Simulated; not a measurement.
# A bimetallic surface: Nb on Al(100), half in the top layer, both faces, part 2 of 3

How do strain and neighbours shift the levels in Nb on Al(100), half in the top layer, both faces?

DFT, r2SCAN, plane-wave PAW, default files, scalar-relativistic.

So far, work function, upper face (eV): step 2 (the clean face) 4.37; step 3 (relaxing the atoms) 4.40.

## Step 4: Layer-resolved bands, DOS and potential

This is the main run. States are solved along the surface zone's path and weighed by where they lie along the normal, since photoemission sees the top layers. The cell holds 4 small cells, so the bands are unfolded.

input.yaml

```yaml
crystal:
  lattice:
    - [5.713422792, 0.0, 0.0]
    - [0.0, 5.713422792, 0.0]
    - [0.0, 0.0, 22.08]
  atoms:
    - { symbol: Nb, position: [0.0, 0.0, 0.6664051107] }
    - { symbol: Nb, position: [0.5, 0.0, 0.6664051107] }
    - { symbol: Al, position: [0.0, 0.5, 0.6860546443] }
    - { symbol: Al, position: [0.5, 0.5, 0.6860546443] }
    - { symbol: Al, position: [0.25, 0.2620857699, 0.5880450299] }
    - { symbol: Al, position: [0.75, 0.2620857699, 0.5880450299] }
    - { symbol: Al, position: [0.25, 0.7379142301, 0.5880450299] }
    - { symbol: Al, position: [0.75, 0.7379142301, 0.5880450299] }
    - { symbol: Al, position: [0.0, 0.0, 0.5] }
    - { symbol: Al, position: [0.5, 0.0, 0.5] }
    - { symbol: Al, position: [0.0, 0.5, 0.5] }
    - { symbol: Al, position: [0.5, 0.5, 0.5] }
    - { symbol: Al, position: [0.25, 0.2620857699, 0.4119549701] }
    - { symbol: Al, position: [0.75, 0.2620857699, 0.4119549701] }
    - { symbol: Al, position: [0.25, 0.7379142301, 0.4119549701] }
    - { symbol: Al, position: [0.75, 0.7379142301, 0.4119549701] }
    - { symbol: Nb, position: [0.0, 0.0, 0.3335948893] }
    - { symbol: Nb, position: [0.5, 0.0, 0.3335948893] }
    - { symbol: Al, position: [0.0, 0.5, 0.3139453557] }
    - { symbol: Al, position: [0.5, 0.5, 0.3139453557] }
kpoints:
  mp_grid: { grid: [8, 8, 1] }
scf:
  occupations: { method: fermi_dirac, width: 0.05 }
  n_extra_bands: 20
hamiltonian:
  xc: r2scan
  pseudopotentials: { kind: paw }
output:
  forces: true
  write_potential: true
  volumetric_format: []
  efg: { contact_densities: true }
  dos:
    projected:
      site_lists:
        layer_1: [3, 2, 1, 0]
        layer_2: [4, 5, 6, 7]
        layer_3: [8, 9, 10, 11]
        other_layers: [12, 13, 14, 15, 16, 17, 18, 19]
    de: 0.05
    e_range: [-30, 12]
    method: { smearing: { sigma: 0.15, scheme: gaussian } }
  eigenstates:
    kpoints:
      - [0.0, 0.0, 0.0]
      - [-0.07142857, -0.07142857, 0.0]
      - [-0.14285714, -0.14285714, 0.0]
      - [-0.21428571, -0.21428571, 0.0]
      - [-0.28571429, -0.28571429, 0.0]
      - [-0.35714286, -0.35714286, 0.0]
      # [... 24 more points ...]
      - [0.0, -0.2, 0.0]
      - [0.0, -0.1, 0.0]
    e_range: [-8.0, 4.0]
    unfold:
      supercell_matrix: [[2, 0, 0], [0, 2, 0], [0, 0, 1]]
      layers:
        axis: 3
        edges: [0.132786, 0.433966, 0.434066, 0.565933, 0.566033, 0.867212]
```

On the command line:

```
> dft run input.yaml --threads 4 --pin off --max-ram 12288MiB --backend cpu --events-out ev --progress --plain --runs-dir out
```

It took 1.8 min on 4 threads of Arm Neoverse V2, shared host; peak memory 3.7 GiB; 6.9 min of CPU time.

This step gave:

```
free energy                                    : -26894.2977 eV
energy at zero smearing                        : -26894.2373 eV
smearing term TS                               : 0.1209 eV
Fermi energy                                   : 2.505 eV
share of occupied states in no projected shell : 0.0145 of the occupied states in the window
DOS at the Fermi level                         : 14.47 states/eV/cell
work function, upper face                      : 4.364 eV
work function, lower face                      : 4.364 eV
```

A(k,E), total over k along the path and E. Zero: Fermi level.

Ten even steps from '_' (0.02 eV⁻¹) to '@' (4.59 eV⁻¹), each cell a mean:
```
--..--==--::..++==--..::--==--------____----::::----------::==++++----
==--::--::::--::..__====--::..::==--++::::==--::--..__..--::==--....==
--==--++++++::..::::==..______..::----++==--==::..::__::..::..==__==--
::--##::==--==--::**------------==++++::--==..::::::==..--::----++::::
::::==++::++==--++==::::....::::..::==**::::==::----======**++**@@--::
++++..--++::--++**::::______________..::==::..::......--::==::====++++
..----==--..::==..::__..__________..--==++--..______..::++--##::::==..
++======--****==::::::..::::::::--++==::..==::::::::::--..--::++::==++
++::::..++**++==--====--========--..--==..__::__::......--::--::....++
==++--++==::..::::::::::..________--::----__..::..::==--::::::--++====
::--++--..--==..__....__::......--..____--====::----::..::::..::==**::
##++======::..--::........::::::______::==::__--::....--::....::----##
@@##--==--..____..::::::....______::::......::::------..____..::..++@@
::--::__..::..______..__::::::::::..______----..++++--::..::::::++**::
__..::____..::..________..________________..::::____....::------++..__
____..::______::::..______________________::::==______..--::..==::____
____::..::______..::____________________::__==__::--++++--::++--______
________....________::..____________..::__..__..====::....==--________
______::__::..________..__________::::____::__**______..==--__________
________..__::..::______..::::::::______::____....::==**--____________
________--____....--..________________::____--__**++--..______________
__________::________::::____________::____::__________________________
```
Columns: k along the path (Å⁻¹) from 0 to 3.75; rows upwards: E (eV) from -7.7 to 2.24.

A(k,E), top over k along the path and E. Zero: Fermi level.

Ten even steps from '0' (0.01 eV⁻¹) to '9' (1.55 eV⁻¹), each cell a mean:
```
31344225331356454300343345544246533
53233331104643245563354341124352115
46355521224110113437645323031212064
23724334364444445762441223524342632
22462553553222222357334344655856832
54147347843001111022521322133536345
02454125231210000145642101127493210
33333774323233335753253322341426233
31215655455555554255113131124342113
45455322222311001423412313542224744
24531461111132124100354334322312472
97644214311113331013421431133123349
97343100132311111231122333310023169
23202210001122233101024165421232552
02200132000111000000013300123343310
00130002310000011000021500113323100
00113000120000000000304034674343100
00001200002110000013010054211220000
00010311000110000220020500002200000
00000021200012233100300101231000000
00001001131000000003003033200000000
00000100003200000030020000000000000
```
Columns: k along the path (Å⁻¹) from 0 to 3.75; rows upwards: E (eV) from -7.7 to 2.24.

A(k,E), middle over k along the path and E. Zero: Fermi level.

Values in eV⁻¹, 12 rows by 16 columns, each cell a mean:
```
0.37 0.42 0.21 0.60 0.27 0.14 0.02 0.13 0.21 0.20 0.08 0.07 0.12 0.35 0.67 0.40
0.30 0.75 0.69 0.37 0.45 0.07 0.03 0.11 0.31 0.20 0.11 0.06 0.12 0.16 0.52 0.18
0.65 0.45 0.42 0.48 0.26 0.13 0.13 0.12 0.35 0.33 0.33 0.30 0.33 0.39 0.89 0.71
0.64 0.38 0.31 0.30 0.08 0.02 0.02 0.03 0.18 0.30 0.19 0.07 0.12 0.15 0.33 0.82
1.25 0.68 0.68 0.38 0.15 0.15 0.17 0.16 0.20 0.09 0.16 0.33 0.19 0.21 0.21 1.05
0.40 0.48 0.30 0.13 0.09 0.04 0.04 0.06 0.11 0.33 0.24 0.24 0.30 0.32 0.36 0.46
0.80 0.55 0.22 0.12 0.11 0.08 0.05 0.04 0.13 0.31 0.20 0.13 0.25 0.18 0.32 0.73
0.39 0.12 0.19 0.07 0.04 0.11 0.14 0.14 0.07 0.26 0.27 0.38 0.24 0.31 0.49 0.51
0.09 0.33 0.05 0.18 0.09 0.03 0.03 0.03 0.02 0.18 0.46 0.07 0.23 0.32 0.72 0.07
0.02 0.27 0.19 0.03 0.15 0.11 0.02 0.02 0.17 0.13 0.33 0.40 0.28 0.77 0.23 0.02
0.01 0.15 0.19 0.17 0.05 0.14 0.23 0.24 0.10 0.12 0.28 0.55 1.11 0.50 0.03 0.01
0.01 0.07 0.26 0.10 0.21 0.10 0.03 0.03 0.15 0.09 0.20 0.86 0.23 0.03 0.01 0.01
```
Columns: k along the path (Å⁻¹) from 0 to 3.75; rows upwards: E (eV) from -7.7 to 2.24.

Peaks of A(k,E) at the labelled points: for each region the eleven nearest the zero at most, each over 6 % of that point's highest, less those above the energy where the solved bands run out; weight and spread sum the levels within three half widths or 0.3 eV, so near peaks share levels. Peaks of the spectral function, the first 40 of 87 rows:

```tsv
point	weight on	E (eV)	A (1/eV)	weight near the peak	rms spread of levels (eV)
M	total	-2.48	1.197	0.212	0
M	total	-2.08	3.289	0.907	0
M	total	-1.72	2.509	0.564	0
M	total	-1.4	3.849	2.148	0.119
M	total	-1.16	4.114	2.148	0.119
M	total	-0.2	4.784	1.545	0.026
M	total	0.5	2.053	0.729	0.071
M	total	1.18	2.663	0.739	0
M	total	1.6	3.13	1.131	0.074
M	total	2.14	2.436	0.934	0.093
M	total	2.32	2.032	0.934	0.093
M	top	-2.48	0.518	0.102	0
M	top	-2.08	1.315	0.379	0
M	top	-1.72	0.494	0.09	0
M	top	-1.4	0.832	0.385	0.103
M	top	-0.2	1.56	0.506	0.026
M	top	0.5	0.661	0.239	0.074
M	top	1.18	1.191	0.337	0
M	top	1.58	1.399	0.477	0.067
M	top	2.14	0.883	0.328	0.091
M	top	2.32	0.69	0.328	0.091
M	middle	-2.08	0.657	0.148	0
M	middle	-1.72	1.519	0.383	0
M	middle	-1.4	2.181	1.376	0.122
M	middle	-1.16	2.944	1.376	0.122
M	middle	-0.2	1.662	0.533	0.026
M	middle	0.5	0.729	0.25	0.065
M	middle	1.18	0.28	0.065	0
M	middle	1.74	0.53	0.177	0.074
M	middle	2.14	0.669	0.279	0.094
M	middle	2.32	0.651	0.279	0.094
Γ	total	-3.4	0.477	0.08	0
Γ	total	-3.02	1.848	0.958	0.143
Γ	total	-2.74	1.649	0.958	0.143
Γ	total	-1.58	3.245	1.713	0.129
Γ	total	-1.34	2.872	1.713	0.129
Γ	total	-0.16	0.615	0.147	0
Γ	total	0.44	2.834	1.304	0.074
Γ	total	0.56	2.853	1.304	0.074
Γ	total	1.46	1.879	0.547	0
```

The DOS has structure finer than the step of the table below, so its rows give means over 1 eV, whole bins alone (the curve runs from -13.5 to 2.08 eV). Peaks (eV: height): total -1.3: 13.1, 0.5: 17.6; Al 3p -5.6: 3.44, -2.9: 5.23, -1.4: 5.78, 0.5: 6.33; Nb 4d -1.9: 5.52, 0.5: 8.21; Al 3s -5.7: 1.97, -4.4: 1.74, -3.6: 2.03, 0.5: 1.94; Nb 5s -5.4: 0.317, 0.0: 0.535, 1.2: 0.481, 1.8: 0.482.

* holds the states left over by the projection beside any projected weight of its own. The DOS by E, zero at the Fermi level; means over each step; values in states/eV/cell:

```tsv
E (eV)	total	Al 3p	Nb 4d	Al 3s	Nb 5s	Nb 5p*
-13	0	0	0	0	0	0
-12	0.212	0.0541	5.5e-4	0.139	0.0174	7.2e-4
-11	1.34	0.583	0.00979	0.678	0.0613	0.00597
-10	2.04	1.10	0.0251	0.778	0.120	0.0140
-9	2.68	1.55	0.0603	0.937	0.104	0.0245
-8	3.52	2.02	0.123	1.14	0.197	0.0347
-7	4.35	2.53	0.229	1.39	0.155	0.0536
-6	4.92	2.72	0.428	1.52	0.184	0.0616
-5	5.38	2.93	0.647	1.48	0.241	0.0825
-4	7.61	4.02	1.49	1.71	0.253	0.140
-3	9.47	4.51	3.17	1.37	0.255	0.167
-2	10.9	4.33	4.90	1.25	0.217	0.222
-1	10.6	4.19	4.40	1.31	0.330	0.315
0	13.2	4.33	6.37	1.59	0.454	0.469
1	12.5	4.50	5.60	1.40	0.386	0.606
```

This run's widths, added to any smearing of the DOS itself: Gaussian 0.35 eV, Lorentzian 0.05 eV. Intensity against binding energy, zero at the Fermi level; values in % of the maximum within 13 eV:

```tsv
binding energy (eV)	21.2 eV	100 eV	250 eV	1486.7 eV	9251.7 eV
-1.0	0.589	0.577	0.600	0.616	0.692
-0.5	1.76	1.61	1.76	1.80	1.97
0.0	54.7	46.9	53.9	55.2	59.1
0.5	72.0	71.0	73.2	75.5	88.2
1.0	84.5	85.0	86.0	87.2	93.9
1.5	96.6	98.9	98.5	98.0	96.9
2.0	96.4	87.7	96.3	97.0	93.8
2.5	74.5	73.3	76.2	77.7	82.6
3.0	61.2	69.5	65.4	67.1	78.7
3.5	41.3	63.0	48.8	52.0	75.3
4.0	28.0	48.1	35.0	38.6	63.9
4.5	19.9	37.5	26.4	30.5	56.1
5.0	12.4	30.8	18.7	22.4	48.0
5.5	12.1	35.4	20.2	25.5	59.4
6.0	8.83	29.5	15.8	20.0	46.9
6.5	7.01	25.2	13.4	17.3	41.0
7.0	4.94	22.5	11.1	15.1	39.3
7.5	3.63	22.8	10.2	14.6	42.8
8.0	3.18	18.1	8.58	12.5	37.2
8.5	1.98	11.2	5.38	7.87	22.4
9.0	1.80	12.6	5.88	9.18	27.5
9.5	1.38	12.4	5.57	9.31	31.1
10.0	0.779	7.40	3.43	6.09	21.1
10.5	0.544	4.71	2.32	4.30	13.9
11.0	0.431	5.17	2.52	5.15	18.0
11.5	-	4.04	1.96	4.46	16.8
12.0	-	0.383	0.198	0.410	1.47
12.5	-	0.0971	0.0592	0.0878	0.238
13.0	-	0.0701	0.0451	0.0615	0.150
13.5	-	0.0563	0.0375	0.0489	0.112
```

Maxima picked by a test of local sharpness, so broad peaks and shoulders can be missing; peaks within 0.45 eV of a curve's cut are left out. Valence peaks, by row:

```tsv
photon energy (eV)	binding energy (eV)	height (% of the maximum within 13 eV)	main shell	its share (%)
21.2	1.8	100	Nb 4d	98.71
21.2	0.25	82.11	Nb 4d	98.82
100	10.95	5.21	Al 3s	48.7
100	7.2	23.91	Al 3s	45.25
100	6.55	25.62	Al 3s	42.82
100	5.6	35.45	Al 3s	40.62
100	1.4	100	Nb 4d	51.58
100	0.3	73.12	Nb 4d	59.55
250	6.55	13.48	Nb 4d	40.65
250	5.4	20.32	Nb 4d	50.01
250	1.8	100	Nb 4d	88.33
250	0.25	81.58	Nb 4d	89
1487	9.6	9.529	Al 3s	70.06
1487	7.2	15.61	Al 3s	59.37
1487	6.55	17.48	Al 3s	52.72
1487	5.5	25.51	Al 3s	46.14
1487	1.8	100	Nb 4d	86.81
1487	0.25	83.87	Nb 4d	85.07
9252	11.3	19.17	Al 3s	80.96
9252	9.65	32.51	Al 3s	71.76
9252	7.7	44.11	Al 3s	68.68
9252	7.25	42.68	Al 3s	73.13
9252	6.6	42.04	Al 3s	74.12
9252	5.55	59.55	Al 3s	67.25
9252	1.25	100	Nb 4d	53.1
9252	0.25	92.86	Nb 4d	49.69
```

The planar mean, electrostatic potential oscillates, so the rows of the table below give means over windows of 1.91 Å about each position, cut where the curve ends. Its maxima inside the range that stand out by 2 % of the span (Å: eV): 8.2: -4.35, 10.1: -3.01, 12.0: -3.01, 13.9: -4.35. Its minima: 7.4: -13.1, 9.1: -6.09, 11.0: -6.29, 12.9: -6.09, 14.7: -13.1.

From the Fermi level. Planar mean, electrostatic potential against z; means over each step:

```tsv
z (Å)	planar mean, electrostatic potential (eV)
0.95	4.36
2.86	4.36
4.77	3.93
6.68	-6.34
8.59	-6.04
10.50	-5.15
12.41	-5.08
14.32	-8.52
16.23	0.320
18.14	4.31
20.05	4.36
```

Shapes are the site's partial DOS without matrix elements, which overweights lines from ligand s bands. Intensity against emission energy less the core level's binding energy, zero at the Fermi level; read off at these points; values in % of the unpolarised maximum:

```tsv
emission energy less the core level's binding energy (eV)	Nb L-beta2	Al K-beta	Al K-beta, E along x	Al K-beta, E along y	Al K-beta, E along z	Al L2,3
-13.50	1.24	1.01	1.04	0.998	0.983	0.0169
-13.00	1.38	1.30	1.33	1.28	1.29	0.0293
-12.50	1.56	1.93	1.91	1.85	2.04	0.526
-12.00	1.78	3.92	3.62	3.58	4.55	8.35
-11.50	2.07	8.52	8.20	8.25	9.10	30.5
-11.00	2.43	13.8	14.8	14.6	11.8	38.7
-10.50	2.90	18.2	20.6	19.3	14.6	34.8
-10.00	3.49	24.9	26.0	24.9	23.8	44.7
-9.50	4.25	32.2	32.5	31.8	32.3	58.5
-9.00	5.18	35.8	39.0	35.8	32.6	56.2
-8.50	6.35	38.6	43.5	37.6	34.9	52.4
-8.00	7.81	45.8	48.8	42.5	46.0	67.4
-7.50	9.66	52.4	54.1	48.0	55.0	80.0
-7.00	12.0	55.8	60.4	51.7	55.2	80.3
-6.50	15.0	57.7	64.7	52.6	55.7	79.5
-6.00	18.7	61.8	69.1	55.0	61.3	89.3
-5.50	23.4	67.0	75.1	61.4	64.6	99.5
-5.00	29.5	69.1	78.1	66.5	62.8	87.0
-4.50	37.9	76.6	86.2	76.5	67.1	88.5
-4.00	48.9	87.1	90.7	89.1	81.5	97.3
-3.50	62.2	95.6	92.2	102	92.9	98.0
-3.12	73.2	97.7	93.9	106	92.9	86.1
-3.00	76.6	97.1	93.6	106	92.1	81.8
-2.50	89.6	92.9	86.9	101	90.7	73.8
-2.00	98.2	96.1	84.5	108	95.1	73.1
-1.62	99.9	99.9	84.4	116	98.9	73.1
-1.50	99.5	99.6	84.0	116	98.9	74.0
-1.00	92.6	86.2	78.1	92.6	87.1	76.4
-0.50	78.9	63.9	59.5	65.0	63.8	70.5
0.00	59.6	38.0	32.2	39.1	36.7	39.9
0.50	39.4	14.8	12.0	15.1	14.1	6.44
1.00	24.8	5.93	5.11	6.14	5.72	0.231
```

Window up to 2.1 eV. Shell moments, by row:

```tsv
element	shell	occupied states an atom	centre of occupied part (eV)	rms width of occupied part (eV)	centre up to the window's top (eV)	rms width up to the window's top (eV)
Al	3s	0.8984	-5.252	3.076	-4.099	3.701
Al	3p	2.005	-4.345	2.819	-3.025	3.387
Nb	5s	0.5911	-4.454	3.14	-2.887	3.669
Nb	5p*	0.3245	-2.86	2.413	-0.7551	2.652
Nb	4d	4.491	-2.183	1.645	-0.8977	2.037
```

Shapes are the site's partial DOS without matrix elements, which overweights lines from ligand s bands. Emission peaks, by row:

```tsv
line	energy (eV)	height (%)
Nb L-beta2	-1.65	100
Al K-beta	-3.15	97.73
Al K-beta	-1.6	100
Al K-beta, E along x	-3.1	93.95
Al K-beta, E along y	-3.1	106.1
Al K-beta, E along y	-1.6	116.5
Al K-beta, E along z	-9.3	33.17
Al K-beta, E along z	-7.3	55.77
Al K-beta, E along z	-5.55	64.7
Al K-beta, E along z	-3.35	93.69
Al K-beta, E along z	-1.55	99.05
Al L2,3	-11.1	38.93
Al L2,3	-9.35	59.14
Al L2,3	-7.3	81
Al L2,3	-5.55	99.99
Al L2,3	-3.7	100
Al L2,3	-1.05	76.47
```

The spectra weight each projected shell by its atomic cross section (Dirac–Hartree–Slater) and angular factor, for unpolarised light with the analyser at 45° from the beam. Broadening, on top of any smearing of the DOS itself: a Gaussian of 0.35 eV and a Lorentzian of 0.05 eV plus 0 times the binding energy (full widths), Fermi edge at 300 K. Each atom is damped by exp[−depth/(λ cos θ)], θ = 75° from the normal, λ from the universal curve. Curves are cut 10 eV under the photon energy, above any shell that the free atom's threshold puts out of reach, or at the lower edge of the window: 11.2 eV at 21.2 eV, 13.6 eV at 100 eV, 13.6 eV at 250 eV, 13.6 eV at 1486.7 eV and 13.6 eV at 9251.7 eV. A star in tables and legends marks shells that hold the states left over by the projection (1.5 % of the filled ones), a stand-in for orbitals that the files don't project on. Dipole terms alone, which is rough above 3 keV; no background, satellites or final-state effects.

How the area divides among the shells (%):

```tsv
shell	21.2 eV	100 eV	250 eV	1486.7 eV	9251.7 eV
Al 3s	1.2	22.3	10.7	21.7	49.9
Al 3p	1.6	35.7	12.0	6.4	3.0
Nb 5s	0.0	2.1	1.0	2.5	15.5
Nb 4d	97.1	39.6	76.2	68.9	30.3
```

Regions along c: top from 12.5 to 19.1 Å, middle from 9.6 to 12.5 Å.

States with weight above 0.08 nearest the zero at M of the zone, within the window kept, -7.9 to 2.3 eV (levels that the program groups as degenerate share a row):

```tsv
E (eV)	weight, total	weight, top	weight, middle
-1.72	0.56	0.09	0.38
-1.41	0.87	0.18	0.51
-1.27	0.31	0.12	0.06
-1.16	0.97	0.08	0.81
-0.23	0.82	0.26	0.30
-0.17	0.73	0.25	0.23
0.36	0.22	0.08	0.06
0.52	0.51	0.16	0.19
1.17	0.74	0.34	0.07
1.59	0.80	0.38	0.05
```

States with weight above 0.08 nearest the zero at Γ of the zone, within the window kept, -7.9 to 2.3 eV (levels that the program groups as degenerate share a row):

```tsv
E (eV)	weight, total	weight, top	weight, middle
-1.59	0.80	0.33	0.14
-1.52	0.15	0.07	0.00
-1.33	0.57	0.27	0.03
-1.32	0.20	0.10	0.00
-0.17	0.15	0.07	0.00
0.43	0.65	0.26	0.12
0.58	0.65	0.32	0.02
1.46	0.55	0.27	0.00
2.28	0.55	0.27	0.01
2.29	0.55	0.27	0.01
```

States with weight above 0.08 nearest the zero at X of the zone, within the window kept, -7.9 to 2.3 eV (levels that the program groups as degenerate share a row):

```tsv
E (eV)	weight, total	weight, top	weight, middle
-1.72	0.44	0.21	0.02
-1.41	0.13	0.06	0.02
-1.27	0.69	0.19	0.32
-0.23	0.18	0.09	0.00
-0.17	0.27	0.12	0.02
0.36	0.78	0.30	0.18
0.52	0.49	0.20	0.10
1.17	0.26	0.13	0.00
1.59	0.20	0.10	0.00
1.75	0.67	0.34	0.00
```

The largest force component on a free atom is 0.036 eV/Å, a little over the usual target of 0.03 eV/Å. The work function differs by 0.03 eV from that of the relaxation's coarser mesh, a measure of the mesh error. At the Fermi level the DOS is 14.47 states/eV a cell, and on the broadened curves Nb 4d holds 50 % of the total there.

(Continued in part 3 of 3.)

[Logs are printed without paths, hosts, clocks, repeated set-up lines and the standing remarks that a program may print on its own settings, such as how far it seeks lower states.]

[Hosts, paths, dates, database ids (printed as entryN), source tags and the programs' standing remarks are cut or masked in the printed files.]

[Maps of the electrostatic potential energy from the program leave out the sawtooth potential of an applied field or a dipole correction, so their vacuum need not be flat; work functions include it.]
